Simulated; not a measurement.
# Simulated STM of Al(511), part 2 of 4

Wanted: filled- and empty-state images of Al(511).

Plane-wave DFT, PBE, built-in PAW (the session's first sound run).

So far, work function, upper face (eV): step 2 (relaxation) 4.16.

## Step 3: Band densities for the images

This step: plane-wave DFT, PBE, built-in PAW; Tersoff-Hamann images.

In the Tersoff-Hamann model the current follows the density of the states between the Fermi level and the bias, at the tip's place. That density is a faint tail, so the mesh is dense, empty bands are added and converged tightly, and narrow windows give the spectrum.

input.yaml

```yaml
crystal:
  lattice:
    - [2.86378246, 0.0, 0.0]
    - [-1.43189123, 7.44032509, 0.0]
    - [0.0, 0.0, 24.7942286341]
  atoms:
    - { symbol: Al, position: [0.555555555, 0.11111111, 0.3428217157] }
    - { symbol: Al, position: [0.74074074, 0.48148148, 0.3742573726] }
    - { symbol: Al, position: [0.925925925, 0.85185185, 0.4056930294] }
    - { symbol: Al, position: [0.1074698041, 0.2177934432, 0.4387797812] }
    - { symbol: Al, position: [0.2884195651, 0.5835807123, 0.4678334005] }
    - { symbol: Al, position: [0.4700372454, 0.948078149, 0.5024889384] }
    - { symbol: Al, position: [0.6503983687, 0.3090579842, 0.5329907746] }
    - { symbol: Al, position: [0.8306601279, 0.6743934134, 0.5611674374] }
    - { symbol: Al, position: [0.0148467583, 0.0474383383, 0.6003921519] }
    - { symbol: Al, position: [0.1987741197, 0.4115101914, 0.6268715491] }
    - { symbol: Al, position: [0.3780063616, 0.7737361336, 0.6544876959] }
kpoints:
  mp_grid: { grid: [22, 8, 1] }
hamiltonian:
  xc: pbe
scf:
  occupations: { method: fermi_dirac, width: 0.05 }
  convergence: { dr2_threshold: 1.0e-09 }
  n_extra_bands: 23
efield:
  axis: 3
  dipole_correction: true
  ramp_position: 0.97
  ramp_width: 0.06
output:
  band_densities:
    - { e_range: [-0.3, 0] }
    - { e_range: [-1.0, 0] }
    - { e_range: [-2.0, 0] }
    - { e_range: [0, 0.3] }
    - { e_range: [0, 1.0] }
    - { e_range: [0, 2.0] }
    - { e_range: [-2.0, -1.8] }
    - { e_range: [-1.8, -1.6] }
    - { e_range: [-1.6, -1.4] }
    - { e_range: [-1.4, -1.2] }
    - { e_range: [-1.2, -1.0] }
    - { e_range: [-1.0, -0.8] }
    - { e_range: [-0.8, -0.6] }
    - { e_range: [-0.6, -0.4] }
    - { e_range: [-0.4, -0.2] }
    - { e_range: [-0.2, 0.0] }
    - { e_range: [0.0, 0.2] }
    - { e_range: [0.2, 0.4] }
    - { e_range: [0.4, 0.6] }
    - { e_range: [0.6, 0.8] }
    - { e_range: [0.8, 1.0] }
    - { e_range: [1.0, 1.2] }
    - { e_range: [1.2, 1.4] }
    - { e_range: [1.4, 1.6] }
    - { e_range: [1.6, 1.8] }
    - { e_range: [1.8, 2.0] }
  band_residual_tolerance: 0.0001
  dos: { projected: true, e_range: [-5, 4] }
  write_potential: true
  write_density: true
  volumetric_format: npy
```

Run with:

```sh
dft run input.yaml --threads 2 --pin off --max-ram 3072MiB --backend cpu --events-out ev --progress --plain --runs-dir out
```

Numbers of over 12 decimals in the logs are rounded to 6 here.

The program printed:

```text
[...]
Crystal: 11 atoms, lattice volume = 528.302 Å³
Basis set: ecut = 420 eV, 10339 PW (Γ)
Bands: 40, of which v1, the nominal top of the filled ones, is band 17 counted from 1 (16 counted from 0)
Symmetry: 1 space group operations
[...]
k-points: 90 of 176 (time reversal used)
[...]
SCF iter   1: F=—  HF=-5909.880306 eV  |F-HF|=—  |Δ(HF+E_count)|=         —  Δρ=1.14e-3  dr2=2.74e-2  ethr=1.77e-3  p=-0.001 e·Å  D=-1.72e-4 V/Å  ΔV_dip=0.00 eV  dr2_dipole=9.05e-4  V_vac-E_F(+/−)=4.09/4.09 eV  ⟨swp⟩=8.3  Hψ=20532  notcnv=0  defer=848
[...]
SCF iter   8: F=-5909.878038 eV  HF=-5909.878038 eV  |F-HF|=1.36e-11  |Δ(HF+E_count)|=   2.04e-9  Δρ=8.13e-8  dr2=1.37e-10  ethr=3.03e-12  p=-0.001 e·Å  D=-2.57e-4 V/Å  ΔV_dip=0.01 eV  dr2_dipole=1.01e-12  V_vac-E_F(+/−)=4.16/4.15 eV  ⟨swp⟩=27.3  Hψ=31824  notcnv=0
SCF 1 converged in 8 iterations: F = -5909.878038 eV  dr2 = 1.37e-10
[...]
WARN: The output density's exchange-correlation potential varies sharply where the density is thin. Do not read a vacuum level from v_tot or v_xc, or from such a field of the output density. On a cell that repeats whose density bears no net charge and no dipole along the vacuum's axis use v_es (v_loc + v_h of the components); under efield.dipole_correction with no amplitude use v_es + v_field, which holds any externa [...]
SCF converged after 8 iterations
Free energy (F): -5909.878038 eV
[...]
Internal energy: -5909.837129 eV  (E = F + TS)
E sigma→0 (E₀):  -5909.857584 eV
Entropy (-TS):   -0.040909 eV (-3.719 meV/atom)
Fermi energy:    0.057155 eV
Dipole field:    D = -0.000258 V/Å  (p = -0.000753 e·Å, saw-weighted, corrected)
Work function:   Φ+ = 4.1579 eV   Φ− = 4.1515 eV
[...]
--- Band table (eV; the first three rows and the last of 90) ---
  k-point 0: bands = [... 13 lower, -1.1004, -0.2600, -0.2247, -0.0018, 0.7703, 1.1651, 1.8037, 1.8480, ... 19 higher]
  k-point 1: bands = [... 13 lower, -1.3329, -1.1104, -0.3034, 0.1994, 1.0461, 1.5526, 1.5708, 2.1266, ... 19 higher]
  k-point 2: bands = [... 13 lower, -1.6217, -1.2423, -0.5751, 0.1591, 0.6732, 1.5378, 2.2777, 2.3613, ... 19 higher]
  k-point 89: bands = [... 13 lower, -1.7027, -0.8149, -0.5894, -0.4151, -0.3776, 0.5093, 0.7389, 1.1195, ... 19 higher]
--- Band densities, each state counted as filled ---
  window                                       electrons  max residual (eV)  cut levels
  e_range: [-0.3, 0]                            1.386364             1.1e-5           0
  e_range: [-1, 0]                              4.693182             1.1e-5           0
  e_range: [-2, 0]                              9.454545             1.1e-5           0
  e_range: [0, 0.3]                             1.806818             4.8e-5           0
  e_range: [0, 1]                               5.250000             4.8e-5           0
  e_range: [0, 2]                              10.818182             4.8e-5           0
  e_range: [-2, -1.8]                           0.965909             6.2e-6           0
  e_range: [-1.8, -1.6]                         0.840909             5.6e-6           0
  e_range: [-1.6, -1.4]                         0.818182             5.7e-6           0
  e_range: [-1.4, -1.2]                         1.102273             5.9e-6           0
  e_range: [-1.2, -1]                           1.034091             6.0e-6           0
  e_range: [-1, -0.8]                           0.886364             5.9e-6           0
  e_range: [-0.8, -0.6]                         0.977273             5.9e-6           0
  e_range: [-0.6, -0.4]                         1.000000             6.2e-6           0
  e_range: [-0.4, -0.2]                         0.818182             6.1e-6           0
  e_range: [-0.2, 0]                            1.011364             1.1e-5           0
  e_range: [0, 0.2]                             1.011364             4.4e-5           0
  e_range: [0.2, 0.4]                           1.340909             4.8e-5           0
  e_range: [0.4, 0.6]                           0.704545             4.1e-5           0
  e_range: [0.6, 0.8]                           1.147727             3.4e-5           0
  e_range: [0.8, 1]                             1.045455             3.5e-5           0
  e_range: [1, 1.2]                             1.170455             3.2e-5           0
  e_range: [1.2, 1.4]                           1.011364             3.3e-5           0
  e_range: [1.4, 1.6]                           1.068182             3.5e-5           0
  e_range: [1.6, 1.8]                           1.159091             2.7e-5           0
  e_range: [1.8, 2]                             1.159091             3.5e-5           0
```

It took 48 s on 2 threads of AMD EPYC 9R45, shared host; peak memory 2.2 GiB.

The column dr2 measures how far the density is from self-consistency, as an energy; F and HF (Harris–Foulkes) agree once it is small.

This step gave:

```
energy at zero smearing   : -5909.8576 eV
work function, upper face : 4.158 eV
dipole along the normal   : -7.53e-4 e·Å
decay constant at -0.3 V  : 1.192 Å⁻¹
decay constant at -1 V    : 1.207 Å⁻¹
decay constant at -2 V    : 1.231 Å⁻¹
decay constant at +0.3 V  : 1.081 Å⁻¹
decay constant at +1 V    : 1.081 Å⁻¹
decay constant at +2 V    : 0.9236 Å⁻¹
```

Tip height over the top atom over a1 and a2. Constant current at the density 3.152e-04 e/Å^3, sample bias +1 V.

Ten even steps from '0' (2.31 Å) to '9' (3.42 Å):
```
77788888888888888777
88888899999998888888
99999999999999999999
99999999999999999999
99999999999999999999
99999999999999999999
88999999999999888888
88888888888888887788
77777777777777766667
66666666666665555555
44555555555444444444
33344444433332222223
22233333222221111122
22222222221111111111
12222222111110001111
11122211111100001111
11111111111000000111
11111111100000000011
11111110000000000000
00000000000000000000
00000000000000000000
00000000000000000000
11111111111111111111
22222222222222222222
44444444444444444444
55555556666666555555
66677777777777777766
```
Columns: a1 from 0 to 0.95; rows upwards: a2 from 0 to 0.963.

Tip height over the top atom over a1 and a2. Constant current at the density 9.603e-04 e/Å^3, sample bias +2 V.

Ten even steps from '0' (2.41 Å) to '9' (3.38 Å):
```
55556666666666665555
66777777777777777666
77888888888888887777
88889999999999888888
99999999999999999989
99999999999999999999
99999999999999999999
99999999999999988888
88889999998888888888
78888888888877777777
67777777777766666666
66666666666555555555
55555555555444444444
44444444444433333344
33334333333333333333
33333333333222222233
22333322222222222222
22222222222211122222
12222211111111111111
11111111110000001111
00000000000000000000
00000000000000000000
00000000000000000000
00000000000000000000
11111111122221111111
22223333333333333222
44444444555554444444
```
Columns: a1 from 0 to 0.95; rows upwards: a2 from 0 to 0.963.

Tip height over the top atom over a1 and a2. Constant current at the density 4.190e-05 e/Å^3, sample bias -0.3 V.

Ten even steps from '_' (2.20 Å) to '@' (3.39 Å):
```
******************####******************
##############%%%%%%%%%%%%##############
%%%%%%%%%%%%%%%%%%%%%%%%%%%%%%%%%%%%%%%%
%%%%@@@@@@@@@@@@@@@@@@@@@@@@@@@@%%%%%%%%
@@@@@@@@@@@@@@@@@@@@@@@@@@@@@@@@@@@@@@@@
@@@@@@@@@@@@@@@@@@@@@@@@@@@@@@@@@@@@@@@@
@@@@@@@@@@@@@@@@@@@@@@@@@@@@@@@@@@@@@@@@
@@@@@@@@@@@@@@@@@@@@@@@@@@@@@@@@%%%%%%@@
%%%%%%%%@@@@@@@@@@@@@@%%%%%%%%%%%%%%%%%%
##%%%%%%%%%%%%%%%%%%%%%%%%##############
############################**********##
****************************++++++++****
++++++++++****++++++++++++++++++++++++++
==++++++++++++++++======================
==========================--------======
==================----------------------
----------------------------------------
--------------------::::::::::::::------
::::::::::::::::::::::::::::::::::::::::
::::::::::::::........................::
..................______________........
________________________________________
________________________________________
________________________________________
................::::::::::::::..........
--------------------==------------------
======++++++++++++++++++++++++++++++====
```
Columns: a1 from 0 to 0.95; rows upwards: a2 from 0 to 0.963.

Tip height over the top atom over a1 and a2. Constant current at the density 3.583e-07 e/Å^3, sample bias -0.3 V.

Ten even steps from '_' (4.52 Å) to '@' (5.27 Å):
```
########################################
%%%%%%%%%%%%%%%%%%%%%%%%%%%%%%%%%%%%%%%%
@@@@@@@@@@@@@@@@@@@@@@@@@@@@@@@@@@@@@@@@
@@@@@@@@@@@@@@@@@@@@@@@@@@@@@@@@@@@@@@@@
@@@@@@@@@@@@@@@@@@@@@@@@@@@@@@@@@@@@@@@@
@@@@@@@@@@@@@@@@@@@@@@@@@@@@@@@@@@@@@@@@
@@@@@@@@@@@@@@@@@@@@@@@@@@@@@@@@@@@@@@@@
@@@@@@@@@@@@@@@@@@@@@@@@@@@@@@@@@@@@@@@@
%%%%%%%%%%%%%%%%%%%%%%%%%%%%%%%%%%%%%%%%
%%%%%%%%%%%%%%%%%%%%%%%%%%%%##########%%
########################################
****************************************
++++++++++++++++++++++++++++======++++++
==========================----------====
------------------------::::::::::::----
::::::::::::::::::::::::::::::::::::::::
........................................
________________________________________
________________________________________
________________________________________
________________________________________
________________________________________
........................................
::::::::::::::::::::::::::::::::::::::::
--------------==================--------
++++++++++++++++++++++++++++++++++++++++
****************************************
```
Columns: a1 from 0 to 0.95; rows upwards: a2 from 0 to 0.963.

Density over a1 and a2. Constant height 5 Å over the top atom, sample bias +0.3 V.

Ten even steps from '0' (0.39 × 1e-6 e/Å³) to '9' (3.62 × 1e-6 e/Å³):
```
88888888888888888888
88899999999999999888
99999999999999999999
99999999999999999999
99999999999999999999
89999999999999988888
78888888888888877777
66666666666666666666
55555555555555555555
44444444444443333333
22222222222222222222
11111111111111111111
01111111111000000000
00000000000000000000
00000000000000000000
00000000000000000000
00000000000000000000
00000000000000000000
00000000000000000000
00000000000000000000
11111111111111111111
22222222222222222222
22222222222222222222
33333333333333333333
44444444444444444444
55555555555555555555
66677777777777777766
```
Columns: a1 from 0 to 0.95; rows upwards: a2 from 0 to 0.963.

Table of local density of states 4 A over the top atom by energy, zero at the Fermi level; values in e/(Å³ eV):

```tsv
energy (eV)	mean over the cell	over Al (atom 11)
-1.90	6.8e-6	1.2e-5
-1.70	8.4e-6	1.7e-5
-1.50	1.1e-5	2.1e-5
-1.30	1.5e-5	3.1e-5
-1.10	2.2e-5	4.7e-5
-0.90	1.2e-5	2.5e-5
-0.70	1.4e-5	2.8e-5
-0.50	1.3e-5	2.7e-5
-0.30	1.7e-5	3.5e-5
-0.10	1.1e-5	2.5e-5
0.10	4.6e-5	1.0e-4
0.30	4.7e-5	1.1e-4
0.50	2.9e-5	6.3e-5
0.70	3.9e-5	8.6e-5
0.90	2.5e-5	5.3e-5
1.10	3.4e-5	7.5e-5
1.30	6.6e-5	9.0e-5
1.50	1.4e-4	1.9e-4
1.70	1.3e-4	2.0e-4
1.90	1.9e-4	3.1e-4
```

States from -1 to 0 eV. The planar mean of the window's density by height over the top atom:

```tsv
height over the top atom (Å)	planar mean of the window's density (e/Å³)
1.50	0.00425
1.75	0.00254
2.00	0.00147
2.25	8.4e-4
2.50	4.7e-4
2.75	2.6e-4
3.00	1.5e-4
3.25	8.1e-5
3.50	4.4e-5
3.75	2.4e-5
4.00	1.3e-5
4.25	7.2e-6
4.50	3.9e-6
4.75	2.2e-6
5.00	1.2e-6
5.25	6.4e-7
5.50	3.5e-7
5.75	1.9e-7
6.00	1.0e-7
6.25	5.7e-8
6.50	3.1e-8
6.75	1.7e-8
7.00	9.2e-9
```

Projected DOS per atom over height of the atomic layer and energy from the Fermi level. Layers: Al Al Al Al Al Al Al Al Al Al Al from below.

Ten even steps from '0' (0.277 states/eV) to '9' (0.668 states/eV), each cell a mean:
```
66554445555
97755555778
96453435467
75332433447
86543634666
76333332356
66323222366
76434453467
75222222247
76432323467
55321212355
55312321356
76321112357
45221111244
66422222465
54222222244
22301110222
32211211223
23211221232
11100000111
00100100200
10100100101
```
Columns: height of the atomic layer (Å) from 8.5 to 16.2 (not evenly spaced); rows upwards: energy from the Fermi level (eV) from -4.97 to 3.92.

Band density in the ca plane at fractional y = 0.047, with atoms of Al within 0.2 Å of it.

Values in units of 1e-3 Å⁻³, 5 rows by 16 columns, each cell a mean:
```
0.1 1.2 5.3 6.6 6.8 7.4 7.7 7.5 8.0 5.2 7.0 2.3 0.3 0.1 0.0 0.0
0.1 1.6 7.3 5.8 6.6 5.0 7.7 8.8 7.6 8.7 8.5 2.3 0.4 0.1 0.0 0.0
0.2 1.7 7.7 5.0 6.5 4.5 7.3 7.9 7.1 8.3 8.1 2.3 0.4 0.1 0.0 0.0
0.1 1.4 6.5 7.2 6.9 6.4 7.4 7.5 7.4 7.9 8.6 2.3 0.4 0.1 0.0 0.0
0.1 1.0 4.5 5.9 6.9 8.4 7.4 6.2 7.7 3.9 6.0 2.3 0.3 0.1 0.0 0.0
```
Columns run along c (16.0 Å, from fractional 0.21 to 0.86 of the cell), rows up along a (2.9 Å). Atoms in or near the plane, at fractional coordinates: Al at (0.60, 0.01).

Band density in the ca plane at fractional y = 0.047, with atoms of Al within 0.2 Å of it.

Ten steps, logarithmic in the rise over the least value, from '0' (0.00 × 1e-2 Å⁻³) to '9' (3.38 × 1e-2 Å⁻³), each cell a mean:
```
01245789998889999998889998779987543210000000
01346789999998888999999999999987543210000000
01346899989998888999999999999987543210000000
01346899888998878999999988999987543210000000
01346899989998888999999999999987543210000000
01346789999998888999999999999987543210000000
01245789999899999998889998789987543210000000
01245788998889999998889998678987543210000000
```
Columns run along c (16.0 Å, from fractional 0.21 to 0.86 of the cell), rows up along a (2.9 Å). Atoms in or near the plane, at fractional coordinates: Al at (0.60, 0.01).

Band density in the ca plane at fractional y = 0.047, with atoms of Al within 0.2 Å of it.

Ten steps, logarithmic in the rise over the least value, from '0' (0.000 Å⁻³) to '9' (0.065 Å⁻³), each cell a mean:
```
01346789999999999999889998779987543210000000
01346799999999989999999999999987543210000000
01346899989998888999999999999987543210000000
01356899988998878899999999999987543210000000
01346899989998888999999999999987543210000000
01346799999999888999999999999987543210000000
01346789999999999999889998789987543210000000
01245789998899999998888998668987543210000000
```
Columns run along c (16.0 Å, from fractional 0.21 to 0.86 of the cell), rows up along a (2.9 Å). Atoms in or near the plane, at fractional coordinates: Al at (0.60, 0.01).

By hand: a state at energy E under a flat barrier decays with κ = 0.512 √(barrier in eV) Å⁻¹. For the window at +0.3 V the mean barrier is 4.16 − (+0.15) = 4.01 eV, so κ = 1.03 Å⁻¹ for states at the zone centre; the fit gives 1.08 Å⁻¹. It is larger, as for states with momentum along the surface, which decay faster.

Over the biases and setpoints the corrugation runs from 0.58 to 1.2 Å.

(Continued in part 3 of 4.)

[Logs are printed without paths, hosts, clocks, repeated set-up lines and the standing remarks that a program may print on its own settings, such as how far it seeks lower states.]

[Hosts, paths, dates, database ids (printed as entryN), source tags and the programs' standing remarks are cut or masked in the printed files.]
